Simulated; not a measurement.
## 1 ML Mn on Rh(001), 2 substrate layers: parallel and opposed starts: cost of one run

PBE; plane-wave spin-polarised DFT, collinear, PAW, relaxation of atoms; PAW set soft_1. The cell holds 3 atoms.

input.yaml

```yaml
crystal:
  lattice:
    - [2.683965, 0.0, 0.0]
    - [0.0, 2.683965, 0.0]
    - [0.0, 0.0, 17.692458]
  atoms:
    - { symbol: Rh, position: [0.0, 0.0, 0.39472085] }
    - { symbol: Rh, position: [0.5, 0.5, 0.50319192] }
    - { symbol: Mn, position: [0.0, 0.0, 0.60500524], spin: 3.5 }
magnetization:
  spin_polarized: true
kpoints:
  mp_grid: { grid: [14, 14, 1] }
hamiltonian:
  xc: pbe
  pseudopotentials: { kind: paw, paw: { folder: soft_1 } }
scf:
  occupations: { method: fermi_dirac, width: 0.1 }
  lower_state_search: "off"
relax:
  adjacent_minimum: "off"
  f_tol: 0.01
  max_steps: 60
```

Started as:

```console
$ dft run input.yaml --threads 4 --pin off --max-ram 8192MiB --backend cpu --events-out ev --progress --plain --runs-dir out
```

The cutoff in use is 420 eV. For reference, a run of the same kind (3 atoms, 21 k-points, 32 bands, 2,503 plane waves and two spins; 25 SCF cycles) took 13 s and 0.5 GiB on the same hardware.

Q: Estimate wall time and peak memory on 4 threads of Intel Xeon Platinum 8259CL at 2.50GHz (Skylake/Cascade Lake), shared host.

A cutoff of 420 eV is a sphere of radius 10.5 Å⁻¹, so a cell of 127 Å³ holds about V·G³/6π² = 2,491 plane waves. Symmetry cuts the 14×14×1 mesh from 196 to 36 points. The run has 36 k-points, 32 bands, 2,503 plane waves and two spins. Taking the work of a cycle as k-points × spins × bands × plane waves, that is 1.7 times the reference, or 22 s at the reference's 25 cycles. The run needed 64 SCF cycles over 6 ionic steps, which makes it about 57 s. One copy of the wavefunctions takes 0.086 GiB at 16 bytes a coefficient, against 0.05 GiB in the reference; grids, projectors and work arrays come on top. Measured: about 34 s, with a peak of 0.6 GiB. The run was quicker than this simple count says.

[Logs and program files are shortened in this print: banners, set-up blocks, solver, clock and traceback lines can be left out without a mark of their own.]

[Logs are printed without paths, hosts, clocks, repeated set-up lines and the standing remarks that a program may print on its own settings, such as how far it seeks lower states.]

[Hosts, paths, dates, database ids (printed as entryN), source tags and the programs' standing remarks are cut or masked in the printed files.]

[Where a cell is said to come from a database of computed structures, the database is the Materials Project.]
